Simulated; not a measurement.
# Binding across the interface in h-BN/Zr2CO2 MXene heterobilayer (59 atoms), part 3 of 3

How much energy holds the two parts of h-BN/Zr2CO2 MXene heterobilayer (59 atoms) together, and how does it fall off with distance?

Kohn-Sham DFT, PBE+D3(BJ), PAW (set soft_2), plane waves.

So far. Step 6 (The upper part alone): The whole (-74837.144 eV) less the lower (-6510.954 eV) and the upper part (-68324.868 eV) leaves -1.322 eV. Step 7 (Upper part moved by +0.3 Å): Upper part moved by +0.3 Å: the energy stands 0.116 eV above that of the reference.

## Step 8: Upper part moved by -0.3 Å

Another point of the curve.

The input, input.yaml:

```yaml
crystal:
  lattice:
    - [8.7158, 0.0, 0.0]
    - [-4.3579, 7.5481, 0.0]
    - [0.0, 0.0, 21.68]
  atoms:
    - { symbol: B, position: [0.16719, 0.66692, 0.32055] }
    - { symbol: "N", position: [0.16705, 0.50029, 0.31935] }
    - { symbol: B, position: [0.3339, 0.00032, 0.3238] }
    - { symbol: "N", position: [0.3339, 0.83362, 0.32235] }
    - { symbol: B, position: [0.16684, 0.16692, 0.32277] }
    - { symbol: "N", position: [0.16709, 0.00023, 0.32377] }
    [... 47 atom lines left out ...]
    - { symbol: O, position: [0.78475, 0.26164, 0.45107] }
    - { symbol: C, position: [0.73721, 0.45225, 0.55768] }
    - { symbol: Zr, position: [0.92762, 0.69038, 0.62196] }
    - { symbol: Zr, position: [0.97525, 0.49989, 0.49353] }
    - { symbol: O, position: [0.97525, 0.49988, 0.66456] }
    - { symbol: O, position: [0.92752, 0.69035, 0.45108] }
kpoints:
  mp_grid: { grid: [3, 3, 1] }
hamiltonian:
  xc: pbe
  dispersion: d3bj
scf:
  occupations: { method: fermi_dirac, width: 0.05 }
output:
  forces: true
  eigenvalues: true
```

On the command line:

```sh
> dft run input.yaml --threads 4 --pin off --max-ram 15872MiB --backend cpu --events-out ev --progress --plain --runs-dir out
```

Numbers of over 12 decimals in the logs are rounded to 6 here.

Output:

```text
[...]
Crystal: 59 atoms, lattice volume = 1426.278 Å³
Basis set: ecut = 420 eV, 27919 PW (Γ), exchange–correlation on 120×120×300 points (8 copies of the dense FFT grid, shifted against one another)
Bands: 247, of which v1, the nominal top of the filled ones, is band 188 counted from 1 (187 counted from 0)
Symmetry: 1 space group operations
[...]
k-points: 5 of 9 (time reversal used)
[...]
SCF iter   1: F=—  HF=-74837.040562 eV  |F-HF|=—  |Δ(HF+E_count)|=         —  Δρ=3.96e-3  dr2=4.53e-1  ethr=1.77e-3  ⟨swp⟩=8.0  Hψ=5950  notcnv=0  defer=65
[...]
SCF iter   5: F=—  HF=-74836.971973 eV  |F-HF|=—  |Δ(HF+E_count)|=   9.41e-4  Δρ=1.91e-4  dr2=7.73e-4  ethr=3.46e-6  ⟨swp⟩=2.0  Hψ=1530  notcnv=0  defer=95
[...]
SCF iter   9: F=—  HF=-74836.972644 eV  |F-HF|=—  |Δ(HF+E_count)|=   2.85e-7  Δρ=5.17e-6  dr2=5.17e-7  ethr=8.80e-10  ⟨swp⟩=2.0  Hψ=1650  notcnv=0  defer=95
SCF iter  10: F=-74836.972644 eV  HF=-74836.972644 eV  |F-HF|=2.01e-7  |Δ(HF+E_count)|=   5.39e-8  Δρ=1.49e-6  dr2=2.33e-8  ethr=2.66e-11  ⟨swp⟩=13.6  Hψ=4946  notcnv=0
SCF 1 converged in 10 iterations: F = -74836.972644 eV  dr2 = 2.33e-8
[...]
SCF converged after 10 iterations
Free energy (F): -74836.972644 eV
[...]
Internal energy: -74836.972622 eV  (E = F + TS)
E sigma→0 (E₀):  -74836.972633 eV
Entropy (-TS):   -0.000023 eV (-0.000 meV/atom)
Fermi energy:    2.429692 eV
[...]
Σ components = -74836.972644   (vs F -74836.972644, Δ=0.00e0)
--- Forces (eV/Å), atoms counted from 1 ---
  atom   1  B     -0.00365635    -0.03190707    -0.06766991
  atom   2  N     -0.00989070    -0.02934900    -0.15962477
  atom   3  B      0.00860412    -0.02268604     0.02249561
  atom   4  N      0.03624734    -0.02824637    -0.07625566
[...]
atom  59  O     -0.01677274    -0.00102634     0.17967724
  max |Σ_I F_I| component: 2.23e-4 eV/Å
--- Band table (eV; the first three rows and the last of 5) ---
[...]
```

Elapsed: 83 s, on 4 threads of Arm Neoverse V1, shared host; peak memory 6 GiB; 5.5 min of CPU time.

Upper part moved by -0.3 Å: the energy stands 0.171 eV above that of the reference.

## Step 9: Upper part moved by +0.8 Å

Another point of the curve.

input.yaml: that of step 8 with these lines changed.

```diff
@@ -13,8 +13,8 @@
     [... 47 atom lines left out ...]
-    - { symbol: O, position: [0.78475, 0.26164, 0.45107] }
-    - { symbol: C, position: [0.73721, 0.45225, 0.55768] }
-    - { symbol: Zr, position: [0.92762, 0.69038, 0.62196] }
-    - { symbol: Zr, position: [0.97525, 0.49989, 0.49353] }
-    - { symbol: O, position: [0.97525, 0.49988, 0.66456] }
-    - { symbol: O, position: [0.92752, 0.69035, 0.45108] }
+    - { symbol: O, position: [0.78475, 0.26164, 0.50181] }
+    - { symbol: C, position: [0.73721, 0.45225, 0.60842] }
+    - { symbol: Zr, position: [0.92762, 0.69038, 0.6727] }
+    - { symbol: Zr, position: [0.97525, 0.49989, 0.54427] }
+    - { symbol: O, position: [0.97525, 0.49988, 0.7153] }
+    - { symbol: O, position: [0.92752, 0.69035, 0.50182] }
 kpoints:
```

Output:

```text
[...]
Crystal: 59 atoms, lattice volume = 1426.278 Å³
Basis set: ecut = 420 eV, 27919 PW (Γ), exchange–correlation on 120×120×300 points (8 copies of the dense FFT grid, shifted against one another)
Bands: 247, of which v1, the nominal top of the filled ones, is band 188 counted from 1 (187 counted from 0)
Symmetry: 1 space group operations
[...]
k-points: 5 of 9 (time reversal used)
[...]
SCF iter   1: F=—  HF=-74836.752567 eV  |F-HF|=—  |Δ(HF+E_count)|=         —  Δρ=3.78e-3  dr2=4.07e-1  ethr=1.77e-3  ⟨swp⟩=8.0  Hψ=5863  notcnv=0  defer=60
[...]
SCF iter   5: F=—  HF=-74836.707922 eV  |F-HF|=—  |Δ(HF+E_count)|=   3.95e-4  Δρ=1.25e-4  dr2=3.14e-4  ethr=2.35e-6  ⟨swp⟩=2.0  Hψ=1527  notcnv=0  defer=93
[...]
SCF iter   9: F=—  HF=-74836.708659 eV  |F-HF|=—  |Δ(HF+E_count)|=   3.58e-7  Δρ=3.94e-6  dr2=2.61e-7  ethr=2.45e-10  ⟨swp⟩=2.0  Hψ=1692  notcnv=0  defer=93
SCF iter  10: F=-74836.708659 eV  HF=-74836.708659 eV  |F-HF|=2.65e-8  |Δ(HF+E_count)|=   3.75e-8  Δρ=1.13e-6  dr2=2.07e-8  ethr=2.66e-11  ⟨swp⟩=12.6  Hψ=4750  notcnv=0
SCF 1 converged in 10 iterations: F = -74836.708659 eV  dr2 = 2.07e-8
[...]
SCF converged after 10 iterations
Free energy (F): -74836.708659 eV
[...]
Internal energy: -74836.708637 eV  (E = F + TS)
E sigma→0 (E₀):  -74836.708648 eV
Entropy (-TS):   -0.000022 eV (-0.000 meV/atom)
Fermi energy:    2.392244 eV
[...]
Σ components = -74836.708659   (vs F -74836.708659, Δ=0.00e0)
--- Forces (eV/Å), atoms counted from 1 ---
  atom   1  B      0.00181951     0.03766710     0.03740749
  atom   2  N      0.00098888     0.01294581     0.08887626
  atom   3  B     -0.00923465     0.02129141    -0.03021989
  atom   4  N     -0.02478760     0.00948250     0.02950801
[...]
atom  59  O      0.00877341     0.00070530    -0.09250431
  max |Σ_I F_I| component: 8.62e-5 eV/Å
--- Band table (eV; the first three rows and the last of 5) ---
[...]
```

It took 84 s on 4 threads; peak memory 6 GiB.

Upper part moved by +0.8 Å: the energy stands 0.435 eV above that of the reference.

## Step 10: Upper part moved by +1.6 Å

Another point of the curve.

input.yaml: that of step 9 with these lines changed.

```diff
@@ -13,8 +13,8 @@
     [... 47 atom lines left out ...]
-    - { symbol: O, position: [0.78475, 0.26164, 0.50181] }
-    - { symbol: C, position: [0.73721, 0.45225, 0.60842] }
-    - { symbol: Zr, position: [0.92762, 0.69038, 0.6727] }
-    - { symbol: Zr, position: [0.97525, 0.49989, 0.54427] }
-    - { symbol: O, position: [0.97525, 0.49988, 0.7153] }
-    - { symbol: O, position: [0.92752, 0.69035, 0.50182] }
+    - { symbol: O, position: [0.78475, 0.26164, 0.53871] }
+    - { symbol: C, position: [0.73721, 0.45225, 0.64532] }
+    - { symbol: Zr, position: [0.92762, 0.69038, 0.7096] }
+    - { symbol: Zr, position: [0.97525, 0.49989, 0.58117] }
+    - { symbol: O, position: [0.97525, 0.49988, 0.7522] }
+    - { symbol: O, position: [0.92752, 0.69035, 0.53872] }
 kpoints:
```

Output:

```text
[...]
Crystal: 59 atoms, lattice volume = 1426.278 Å³
Basis set: ecut = 420 eV, 27919 PW (Γ), exchange–correlation on 120×120×300 points (8 copies of the dense FFT grid, shifted against one another)
Bands: 247, of which v1, the nominal top of the filled ones, is band 188 counted from 1 (187 counted from 0)
Symmetry: 1 space group operations
[...]
k-points: 5 of 9 (time reversal used)
[...]
SCF iter   1: F=—  HF=-74836.354661 eV  |F-HF|=—  |Δ(HF+E_count)|=         —  Δρ=3.70e-3  dr2=3.26e-1  ethr=1.77e-3  ⟨swp⟩=7.8  Hψ=5872  notcnv=0  defer=58
[...]
SCF iter   5: F=—  HF=-74836.321574 eV  |F-HF|=—  |Δ(HF+E_count)|=   1.39e-4  Δρ=1.21e-4  dr2=2.90e-4  ethr=1.47e-6  ⟨swp⟩=2.2  Hψ=1658  notcnv=0  defer=93
[...]
SCF iter   9: F=—  HF=-74836.322057 eV  |F-HF|=—  |Δ(HF+E_count)|=   5.02e-7  Δρ=3.47e-6  dr2=1.74e-7  ethr=1.95e-10  ⟨swp⟩=3.0  Hψ=2109  notcnv=0  defer=93
SCF iter  10: F=-74836.322057 eV  HF=-74836.322057 eV  |F-HF|=1.74e-8  |Δ(HF+E_count)|=   1.98e-8  Δρ=1.19e-6  dr2=1.94e-8  ethr=2.66e-11  ⟨swp⟩=12.8  Hψ=4766  notcnv=0
SCF 1 converged in 10 iterations: F = -74836.322057 eV  dr2 = 1.94e-8
[...]
SCF converged after 10 iterations
Free energy (F): -74836.322057 eV
[...]
Internal energy: -74836.322035 eV  (E = F + TS)
E sigma→0 (E₀):  -74836.322046 eV
Entropy (-TS):   -0.000022 eV (-0.000 meV/atom)
Fermi energy:    2.387627 eV
[...]
Σ components = -74836.322057   (vs F -74836.322057, Δ=0.00e0)
--- Forces (eV/Å), atoms counted from 1 ---
  atom   1  B      0.00145943     0.04433999     0.02678371
  atom   2  N      0.00052438     0.01446752     0.08707657
  atom   3  B     -0.01189921     0.02538362    -0.05270366
  atom   4  N     -0.02768219     0.00886665     0.01951762
[...]
atom  59  O      0.00864568     0.00112306    -0.08482244
  max |Σ_I F_I| component: 1.30e-4 eV/Å
--- Band table (eV; the first three rows and the last of 5) ---
[...]
```

It took 85 s on 4 threads; peak memory 6 GiB; 5.6 min of CPU time.

Upper part moved by +1.6 Å: the energy stands 0.822 eV above that of the reference.

## Step 11: Upper part moved by +3 Å

Another point of the curve.

Input and log are left out; they have the form of those shown for this kind of step.

Elapsed: 78 s, on 4 threads of Arm Neoverse V1, shared host; peak memory 6 GiB; 5.1 min of CPU time.

Upper part moved by +3 Å: the energy stands 1.11 eV above that of the reference.

## Step 12: Interaction energy

Whole cell less its two parts, each frozen at the geometry of the whole and solved in the same cell with the same functional, so that energy zeros cancel. The upper part is 'layer 2' and the lower part 'layer 1'. The nearest atoms of the two parts stand 3.08 Å apart. The face is 65.79 Å².

| functional | interaction energy (eV) | of it, the added dispersion term (eV) | per area (meV/Å²) | per area (J/m²) | per atom of the upper part (meV) |
| --- | --- | --- | --- | --- | --- |
| PBE+D3(BJ) | -1.322 | -1.543 | -20.1 | -0.32 | -37.8 |

## Step 13: Energy against separation

The upper part is moved rigidly along the normal from its place in the reference.

| shift (Å) | energy change (eV) | per area (meV/Å²) | share of the binding lost (%) | gap (eV) |
| --- | --- | --- | --- | --- |
| -0.3 | 0.171 | 2.60 | - | 1.07 |
| +0.0 | 0.000 | 0.00 | - | 1.07 |
| +0.3 | 0.116 | 1.76 | 9 | 1.07 |
| +0.8 | 0.435 | 6.62 | 33 | 1.07 |
| +1.6 | 0.822 | 12.49 | 62 | 1.07 |
| +3.0 | 1.108 | 16.84 | 84 | 1.07 |

## Step 14: Levels of whole and parts

```
      cell  gap (eV)  vacuum level at the upper face, over the highest filled level, or over E_F where no gap is given (eV)  moment (μB)
     whole                1.07                                                                                                   5.35      no spin
lower part                4.65                                                                                                   5.83      no spin
upper part                1.07                                                                                                   5.37      no spin
```

## Step 15: Findings

The parts bind with 20.1 meV/Å² (1.32 eV for the cell) at the level PBE+D3(BJ), the size of van der Waals binding between sheets. The added dispersion term contributes -1.543 eV, the functional itself 0.221 eV. The curvature over ±0.3 Å is 0.78×10²⁰ N/m³. At +3.0 Å, 84 % of the binding is lost; the shift also narrows the vacuum to the periodic image. On the run's k-points the gap of the whole, 1.07 eV, lies 5.0e-4 eV under the smaller of the parts'.

**Limits.** The parts are frozen, so the energy of their deformation isn't counted. No correction is made for dipoles across the vacuum, and the parts also feel their periodic images through it.

The DFT runs together took 17 min of wall time.

[Logs are printed without paths, hosts, clocks, repeated set-up lines and the standing remarks that a program may print on its own settings, such as how far it seeks lower states.]

[Hosts, paths, dates, database ids (printed as entryN), source tags and the programs' standing remarks are cut or masked in the printed files.]
